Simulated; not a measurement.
# Current across vacuum gaps: Al(110) / 3.5 Å vacuum / Al(110) and others, part 2 of 2

Wanted: the decay constant and apparent barrier from a series of gaps about Al(110) / 3.5 Å vacuum / Al(110).

unnamed code; plane-wave DFT, r2SCAN, PAW files; density and current solved under bias between two reservoirs (Landauer), atoms on ideal sites.

So far, voltage drop at 0.25 V (V): step 2 (gap of 3.5 Å) 0.165.

## (3) Gap of 4.5 Å, plane to plane

The gap changes to 4.5 Å.

The cell differs from the one that the last finished run ended in (c 63.298 → 64.298 Å).

input.yaml

```yaml
crystal:
  lattice:
    - [2.862347037, 0.0, 0.0]
    - [0.0, 4.04797, 0.0]
    - [0.0, 0.0, 64.2975525926]
  atoms:
    - { symbol: Al, position: [0.0, 0.0, 0.1088688405] }
    - { symbol: Al, position: [0.5, 0.5, 0.1311274408] }
    - { symbol: Al, position: [0.0, 0.0, 0.153386041] }
    - { symbol: Al, position: [0.5, 0.5, 0.1756446412] }
    - { symbol: Al, position: [0.0, 0.0, 0.1979032414] }
    - { symbol: Al, position: [0.5, 0.5, 0.2201618417] }
    - { symbol: Al, position: [0.0, 0.0, 0.2424204419] }
    - { symbol: Al, position: [0.5, 0.5, 0.2646790421] }
    - { symbol: Al, position: [0.0, 0.0, 0.2869376423] }
    - { symbol: Al, position: [0.5, 0.5, 0.3091962425] }
    - { symbol: Al, position: [0.0, 0.0, 0.3314548428] }
    - { symbol: Al, position: [0.5, 0.5, 0.353713443] }
    - { symbol: Al, position: [0.0, 0.0, 0.3759720432] }
    - { symbol: Al, position: [0.5, 0.5, 0.3982306434] }
    - { symbol: Al, position: [0.0, 0.0, 0.4204892437] }
    - { symbol: Al, position: [0.5, 0.5, 0.4427478439] }
    - { symbol: Al, position: [0.0, 0.0, 0.4650064441] }
    - { symbol: Al, position: [0.0, 0.0, 0.5349935559] }
    - { symbol: Al, position: [0.5, 0.5, 0.5572521561] }
    - { symbol: Al, position: [0.0, 0.0, 0.5795107563] }
    - { symbol: Al, position: [0.5, 0.5, 0.6017693566] }
    - { symbol: Al, position: [0.0, 0.0, 0.6240279568] }
    - { symbol: Al, position: [0.5, 0.5, 0.646286557] }
    - { symbol: Al, position: [0.0, 0.0, 0.6685451572] }
    - { symbol: Al, position: [0.5, 0.5, 0.6908037575] }
    - { symbol: Al, position: [0.0, 0.0, 0.7130623577] }
    - { symbol: Al, position: [0.5, 0.5, 0.7353209579] }
    - { symbol: Al, position: [0.0, 0.0, 0.7575795581] }
    - { symbol: Al, position: [0.5, 0.5, 0.7798381583] }
    - { symbol: Al, position: [0.0, 0.0, 0.8020967586] }
    - { symbol: Al, position: [0.5, 0.5, 0.8243553588] }
    - { symbol: Al, position: [0.0, 0.0, 0.846613959] }
    - { symbol: Al, position: [0.5, 0.5, 0.8688725592] }
    - { symbol: Al, position: [0.0, 0.0, 0.8911311595] }
kpoints:
  mp_grid: { grid: [7, 5, 1] }
hamiltonian:
  xc: r2scan
scf:
  occupations: { method: fermi_dirac, width: 0.1 }
  max_iter: 80
output:
  current_voltage:
    leads: [[7, 9], [24, 26]]
    bias: [0.25, 0.5, 1.0]
    kmesh: [14, 10]
    de: 0.036
    electrode_ends: [16, 17]
  write_potential: true
  write_density: true
  volumetric_format: npy
```

Run with:

```console
$ dft run input.yaml --threads 8 --pin off --max-ram 14336MiB --backend cpu --events-out ev --progress --plain --runs-dir out
```

Numbers of over 12 decimals in the logs are rounded to 6 here.

Log:

```text
[...]
Crystal: 34 atoms, lattice volume = 744.996 Å³
Basis set: ecut = 500 eV, 18919 PW (Γ), exchange–correlation on 96×120×1920 points (64 copies of the dense FFT grid, shifted against one another)
Bands: 85, of which v1, the nominal top of the filled ones, is band 51 counted from 1 (50 counted from 0)
Symmetry: 8 space group operations
[...]
k-points: 12 of 35
[...]
k-point 2: bands = [... 47 lower, 4.4256, 4.6590, 4.7933, 5.5659, 5.7481, 5.9309, 6.1060, 6.8278, ... 30 higher]
  k-point 11: bands = [... 47 lower, 2.9797, 3.2161, 3.2173, 3.5331, 3.5576, 3.6099, 3.6158, 3.6567, ... 30 higher]
--- Current–voltage curve ---
[...]
electrodes : end at 29.90 and 34.40 Å
  density    : 144 bands, filled at a thermal energy of 1.000e-1 eV; current at 300 K
[...]
At 0 V the conductance is 2.1038e-5 S, 1.8157e14 S/m².
[key lines of the parts left out:]
SCF converged after 7 iterations
Free energy (F): -18371.045000 eV
Fermi energy:    5.054168 eV
```

Elapsed: 5.2 min, on 8 threads of Intel Xeon 6975P-C (Granite Rapids), shared host; peak memory 8.8 GiB; 34 min of CPU time.

This step gave:

```yaml
free_energy: -18371.0450 eV
energy_at_zero_smearing: -18370.8514 eV
fermi_energy: 5.054 eV
conductance_at_0_v: 1.82e14 S/m²
conductance_at_0_v_per_cell: 0.2715 G₀
current_at_0p25_v: 4.50e-6 A
voltage_drop_at_0p25_v: 0.2169 V
current_at_0p5_v: 7.72e-6 A
voltage_drop_at_0p5_v: 0.4483 V
current_at_1_v: 1.41e-5 A
voltage_drop_at_1_v: 0.9206 V
i_v_at_the_lowest_positive_bias_per_cell: 0.2324 G₀
```

Cell area 11.587 Å². The current through one cell, I by bias:

| bias (V) | current through one cell, I (μA) |
| --- | --- |
| 0.000 | 0 |
| 0.250 | 4.50 |
| 0.500 | 7.72 |
| 1.000 | 14.1 |

I/V at 0.25 V is 0.2324 G0 per cell, against 0.6769 at 3.5 Å.

## (4) The sweep at 5.5 Å, gap 5.5 A, plane to plane

The gap changes to 5.5 Å.

The cell differs from the one that the last finished run ended in (c 64.298 → 65.298 Å).

input.yaml

```yaml
crystal:
  lattice:
    - [2.862347037, 0.0, 0.0]
    - [0.0, 4.04797, 0.0]
    - [0.0, 0.0, 65.2975525926]
  atoms:
    - { symbol: Al, position: [0.0, 0.0, 0.1072015676] }
    - { symbol: Al, position: [0.5, 0.5, 0.1291192883] }
    - { symbol: Al, position: [0.0, 0.0, 0.151037009] }
    - { symbol: Al, position: [0.5, 0.5, 0.1729547297] }
    - { symbol: Al, position: [0.0, 0.0, 0.1948724503] }
    - { symbol: Al, position: [0.5, 0.5, 0.216790171] }
    - { symbol: Al, position: [0.0, 0.0, 0.2387078917] }
    - { symbol: Al, position: [0.5, 0.5, 0.2606256124] }
    - { symbol: Al, position: [0.0, 0.0, 0.282543333] }
    - { symbol: Al, position: [0.5, 0.5, 0.3044610537] }
    - { symbol: Al, position: [0.0, 0.0, 0.3263787744] }
    - { symbol: Al, position: [0.5, 0.5, 0.3482964951] }
    - { symbol: Al, position: [0.0, 0.0, 0.3702142157] }
    - { symbol: Al, position: [0.5, 0.5, 0.3921319364] }
    - { symbol: Al, position: [0.0, 0.0, 0.4140496571] }
    - { symbol: Al, position: [0.5, 0.5, 0.4359673778] }
    - { symbol: Al, position: [0.0, 0.0, 0.4578850984] }
    - { symbol: Al, position: [0.0, 0.0, 0.5421149016] }
    - { symbol: Al, position: [0.5, 0.5, 0.5640326222] }
    - { symbol: Al, position: [0.0, 0.0, 0.5859503429] }
    - { symbol: Al, position: [0.5, 0.5, 0.6078680636] }
    - { symbol: Al, position: [0.0, 0.0, 0.6297857843] }
    - { symbol: Al, position: [0.5, 0.5, 0.6517035049] }
    - { symbol: Al, position: [0.0, 0.0, 0.6736212256] }
    - { symbol: Al, position: [0.5, 0.5, 0.6955389463] }
    - { symbol: Al, position: [0.0, 0.0, 0.717456667] }
    - { symbol: Al, position: [0.5, 0.5, 0.7393743876] }
    - { symbol: Al, position: [0.0, 0.0, 0.7612921083] }
    - { symbol: Al, position: [0.5, 0.5, 0.783209829] }
    - { symbol: Al, position: [0.0, 0.0, 0.8051275497] }
    - { symbol: Al, position: [0.5, 0.5, 0.8270452703] }
    - { symbol: Al, position: [0.0, 0.0, 0.848962991] }
    - { symbol: Al, position: [0.5, 0.5, 0.8708807117] }
    - { symbol: Al, position: [0.0, 0.0, 0.8927984324] }
kpoints:
  mp_grid: { grid: [7, 5, 1] }
hamiltonian:
  xc: r2scan
scf:
  occupations: { method: fermi_dirac, width: 0.1 }
  max_iter: 80
output:
  current_voltage:
    leads: [[7, 9], [24, 26]]
    bias: [0.25, 0.5, 1.0]
    kmesh: [14, 10]
    de: 0.036
    electrode_ends: [16, 17]
  write_potential: true
  write_density: true
  volumetric_format: npy
```

Log:

```text
[...]
Crystal: 34 atoms, lattice volume = 756.583 Å³
Basis set: ecut = 500 eV, 19235 PW (Γ), exchange–correlation on 96×120×1920 points (64 copies of the dense FFT grid, shifted against one another)
Bands: 85, of which v1, the nominal top of the filled ones, is band 51 counted from 1 (50 counted from 0)
Symmetry: 8 space group operations
[...]
k-points: 12 of 35
[...]
k-point 2: bands = [... 47 lower, 4.2547, 4.5631, 4.6090, 5.4800, 5.5607, 5.8414, 5.9084, 6.7409, ... 30 higher]
  k-point 11: bands = [... 47 lower, 2.8432, 3.0809, 3.0811, 3.4071, 3.4126, 3.4764, 3.4777, 3.5255, ... 30 higher]
--- Current–voltage curve ---
[...]
electrodes : end at 29.90 and 35.40 Å
  density    : 141 bands, filled at a thermal energy of 1.000e-1 eV; current at 300 K
[...]
At 0 V the conductance is 5.5541e-6 S, 4.7935e13 S/m².
[key lines of the parts left out:]
SCF converged after 7 iterations
Free energy (F): -18370.968822 eV
Fermi energy:    4.920551 eV
```

Wall time 5.5 min (8 threads); peak memory 8.8 GiB; 35 min of CPU time.

This step gave:

| Quantity | Value |
| --- | --- |
| free energy | -18370.9688 eV |
| energy at zero smearing | -18370.7762 eV |
| Fermi energy | 4.921 eV |
| conductance at 0 V | 4.79e13 S/m² |
| conductance at 0 V per cell | 0.07168 G₀ |
| current at 0.25 V | 8.24e-7 A |
| voltage drop at 0.25 V | 0.2422 V |
| current at 0.5 V | 1.40e-6 A |
| voltage drop at 0.5 V | 0.4880 V |
| current at 1 V | 2.77e-6 A |
| voltage drop at 1 V | 0.9819 V |
| I/V at the lowest positive bias, per cell | 0.04256 G₀ |

Cell area 11.587 Å². Table of current through one cell, I by bias:

| bias (V) | current through one cell, I (μA) |
| --- | --- |
| 0.000 | 0 |
| 0.250 | 0.824 |
| 0.500 | 1.40 |
| 1.000 | 2.77 |

I/V at 0.25 V is 0.04256 G0 per cell, against 0.2324 at 4.5 Å. The conductance at 0 V is 1.7 times that: the 0 V transmission averaged over ±0.125 eV is 0.063; the step from there to 0.043 is the change of the transmission under bias.

## (5) The sweep at 6.5 Å, gap 6.5 A, plane to plane

The gap changes to 6.5 Å.

The cell differs from the one that the last finished run ended in (c 65.298 → 66.298 Å).

input.yaml

```yaml
crystal:
  lattice:
    - [2.862347037, 0.0, 0.0]
    - [0.0, 4.04797, 0.0]
    - [0.0, 0.0, 66.2975525926]
  atoms:
    - { symbol: Al, position: [0.0, 0.0, 0.1055845914] }
    - { symbol: Al, position: [0.5, 0.5, 0.1271717158] }
    - { symbol: Al, position: [0.0, 0.0, 0.1487588403] }
    - { symbol: Al, position: [0.5, 0.5, 0.1703459647] }
    - { symbol: Al, position: [0.0, 0.0, 0.1919330892] }
    - { symbol: Al, position: [0.5, 0.5, 0.2135202136] }
    - { symbol: Al, position: [0.0, 0.0, 0.2351073381] }
    - { symbol: Al, position: [0.5, 0.5, 0.2566944625] }
    - { symbol: Al, position: [0.0, 0.0, 0.278281587] }
    - { symbol: Al, position: [0.5, 0.5, 0.2998687114] }
    - { symbol: Al, position: [0.0, 0.0, 0.3214558359] }
    - { symbol: Al, position: [0.5, 0.5, 0.3430429603] }
    - { symbol: Al, position: [0.0, 0.0, 0.3646300848] }
    - { symbol: Al, position: [0.5, 0.5, 0.3862172092] }
    - { symbol: Al, position: [0.0, 0.0, 0.4078043337] }
    - { symbol: Al, position: [0.5, 0.5, 0.4293914581] }
    - { symbol: Al, position: [0.0, 0.0, 0.4509785826] }
    - { symbol: Al, position: [0.0, 0.0, 0.5490214174] }
    - { symbol: Al, position: [0.5, 0.5, 0.5706085419] }
    - { symbol: Al, position: [0.0, 0.0, 0.5921956663] }
    - { symbol: Al, position: [0.5, 0.5, 0.6137827908] }
    - { symbol: Al, position: [0.0, 0.0, 0.6353699152] }
    - { symbol: Al, position: [0.5, 0.5, 0.6569570397] }
    - { symbol: Al, position: [0.0, 0.0, 0.6785441641] }
    - { symbol: Al, position: [0.5, 0.5, 0.7001312886] }
    - { symbol: Al, position: [0.0, 0.0, 0.721718413] }
    - { symbol: Al, position: [0.5, 0.5, 0.7433055375] }
    - { symbol: Al, position: [0.0, 0.0, 0.7648926619] }
    - { symbol: Al, position: [0.5, 0.5, 0.7864797864] }
    - { symbol: Al, position: [0.0, 0.0, 0.8080669108] }
    - { symbol: Al, position: [0.5, 0.5, 0.8296540353] }
    - { symbol: Al, position: [0.0, 0.0, 0.8512411597] }
    - { symbol: Al, position: [0.5, 0.5, 0.8728282842] }
    - { symbol: Al, position: [0.0, 0.0, 0.8944154086] }
kpoints:
  mp_grid: { grid: [7, 5, 1] }
hamiltonian:
  xc: r2scan
scf:
  occupations: { method: fermi_dirac, width: 0.1 }
  max_iter: 80
output:
  current_voltage:
    leads: [[7, 9], [24, 26]]
    bias: [0.25, 0.5, 1.0]
    kmesh: [14, 10]
    de: 0.036
    electrode_ends: [16, 17]
  write_potential: true
  write_density: true
  volumetric_format: npy
```

Log:

```text
[...]
Crystal: 34 atoms, lattice volume = 768.170 Å³
Basis set: ecut = 500 eV, 19501 PW (Γ), exchange–correlation on 96×120×1944 points (64 copies of the dense FFT grid, shifted against one another)
Bands: 85, of which v1, the nominal top of the filled ones, is band 51 counted from 1 (50 counted from 0)
Symmetry: 8 space group operations
[...]
k-points: 12 of 35
[...]
--- Current–voltage curve ---
[...]
electrodes : end at 29.90 and 36.40 Å
  density    : 144 bands, filled at a thermal energy of 1.000e-1 eV; current at 300 K
[...]
+0.25     1.1458e-7           1.0165e-7            1.1470e-7      1.2093e-10     +0.248           4.54e-3           37.5   7
      +0.5     1.9947e-7           1.8740e-7            1.9905e-7      6.0706e-10     +0.496           9.10e-3           38.1   7
[...]
At 0 V the conductance is 1.3427e-6 S, 1.1588e13 S/m².
[key lines of the parts left out:]
SCF converged after 7 iterations
Free energy (F): -18370.950096 eV
Fermi energy:    4.787479 eV
```

The job ended after 6 min (8 threads; peak memory 8.9 GiB).

Numbers from this step:

```yaml
free_energy: -18370.9501 eV
energy_at_zero_smearing: -18370.7577 eV
fermi_energy: 4.787 eV
conductance_at_0_v: 1.16e13 S/m²
conductance_at_0_v_per_cell: 0.01733 G₀
current_at_0p25_v: 1.15e-7 A
voltage_drop_at_0p25_v: 0.2476 V
current_at_0p5_v: 1.99e-7 A
voltage_drop_at_0p5_v: 0.4957 V
current_at_1_v: 4.29e-7 A
voltage_drop_at_1_v: 0.9927 V
i_v_at_the_lowest_positive_bias_per_cell: 0.005915 G₀
```

Cell area 11.587 Å². Current through one cell, I against bias:

| bias (V) | current through one cell, I (nA) |
| --- | --- |
| 0.000 | 0 |
| 0.250 | 115 |
| 0.500 | 199 |
| 1.000 | 429 |

I/V at 0.25 V is 0.005915 G0 per cell, against 0.04256 at 5.5 Å. The conductance at 0 V is 2.9 times that: the 0 V transmission averaged over ±0.125 eV is 0.016; the step from there to 0.0059 is the change of the transmission under bias.

By hand for the two widest gaps: β = ln(0.0426/0.00592) / (6.5 − 5.5) Å = 1.97 Å⁻¹, and ħ²β²/8m = 0.9525 eV Å² × β² = 3.71 eV.

## (6) All levels side by side

Times are for 8 threads of Intel Xeon 6975P-C (Granite Rapids), shared host. Results by setting:

| no. | gap (A, plane to plane) | I/V at the lowest positive bias, per cell (G₀) | current at 0.25 V (A) | current at 0.5 V (A) | time | memory (GiB) |
| --- | --- | --- | --- | --- | --- | --- |
| 1 | 3.5 | 0.6769 | 1.31e-5 | 2.43e-5 | 5.8 min | 8.9 |
| 2 | 4.5 | 0.2324 | 4.50e-6 | 7.72e-6 | 5.2 min | 8.8 |
| 3 | 5.5 | 0.04256 | 8.24e-7 | 1.40e-6 | 5.5 min | 8.8 |
| 4 | 6.5 | 0.005915 | 1.15e-7 | 1.99e-7 | 6 min | 8.9 |

The runs together. The transmission per spin at 0 V, zone mean by energy, zero at the Fermi level:

| energy (eV) | 3.5 | 4.5 | 5.5 | 6.5 |
| --- | --- | --- | --- | --- |
| -0.288 | 0.625 | 0.192 | 0.0361 | 0.00434 |
| -0.252 | 0.687 | 0.199 | 0.0600 | 0.00843 |
| -0.216 | 0.657 | 0.227 | 0.0338 | 0.00446 |
| -0.180 | 0.677 | 0.221 | 0.0389 | 0.00524 |
| -0.144 | 0.708 | 0.247 | 0.0426 | 0.00583 |
| -0.108 | 0.717 | 0.269 | 0.0454 | 0.00619 |
| -0.072 | 0.732 | 0.262 | 0.0551 | 0.00719 |
| -0.036 | 0.726 | 0.248 | 0.0713 | 0.0102 |
| 0.000 | 0.732 | 0.268 | 0.0774 | 0.0104 |
| 0.036 | 0.712 | 0.278 | 0.0595 | 0.0320 |
| 0.072 | 0.705 | 0.274 | 0.0839 | 0.0379 |
| 0.108 | 0.693 | 0.270 | 0.0509 | 0.00705 |
| 0.144 | 0.752 | 0.298 | 0.0516 | 0.00781 |
| 0.180 | 0.752 | 0.300 | 0.0507 | 0.00656 |
| 0.216 | 0.747 | 0.271 | 0.0775 | 0.00808 |
| 0.252 | 0.731 | 0.255 | 0.0634 | 0.00803 |
| 0.288 | 0.772 | 0.246 | 0.0701 | 0.0171 |

## (7) Summary of results

```
I/V at 0.25 V, gap 3.5 Å                      : 0.6769 G0 per cell
I/V at 0.25 V, gap 4.5 Å                      : 0.2324 G0 per cell
I/V at 0.25 V, gap 5.5 Å                      : 0.04256 G0 per cell
I/V at 0.25 V, gap 6.5 Å                      : 0.005915 G0 per cell
decay constant β over all gaps                : 1.59 Å⁻¹
decay constant β between the two widest gaps  : 1.97 Å⁻¹
apparent barrier ħ²β²/8m from the widest gaps : 3.71 eV
```

In words: Between the two widest gaps the current (at 0.25 V) falls by a factor of 7.2 per ångström (β = 2.0 Å⁻¹), an apparent barrier of 3.7 eV. The gaps are counted from plane to plane of nuclei. Over all gaps β is 1.6 Å⁻¹, lower, since the current saturates towards contact (0.68 G0 per cell at 3.5 Å). An apparent barrier under the work function is expected while the two surface potentials overlap. The conductance at 0 V is 1.7 times I/V at 5.5 Å and 2.9 times I/V at 6.5 Å. At 6.5 Å the 0 V transmission averaged over ±0.125 eV is 0.016; the step from there to 0.0059 is the change of the transmission under bias. The decay is taken from the current. At 1 V the share of the bias that falls between the cuts in the two leads rises from 73 % at 3.5 Å to 99.3 % at 6.5 Å. On every other k-point the current at 6.5 Å differs by up to 22 % (at 1 V), so the mesh isn't converged.

[Logs are printed without paths, hosts, clocks, repeated set-up lines and the standing remarks that a program may print on its own settings, such as how far it seeks lower states.]

[Hosts, paths, dates, database ids (printed as entryN), source tags and the programs' standing remarks are cut or masked in the printed files.]
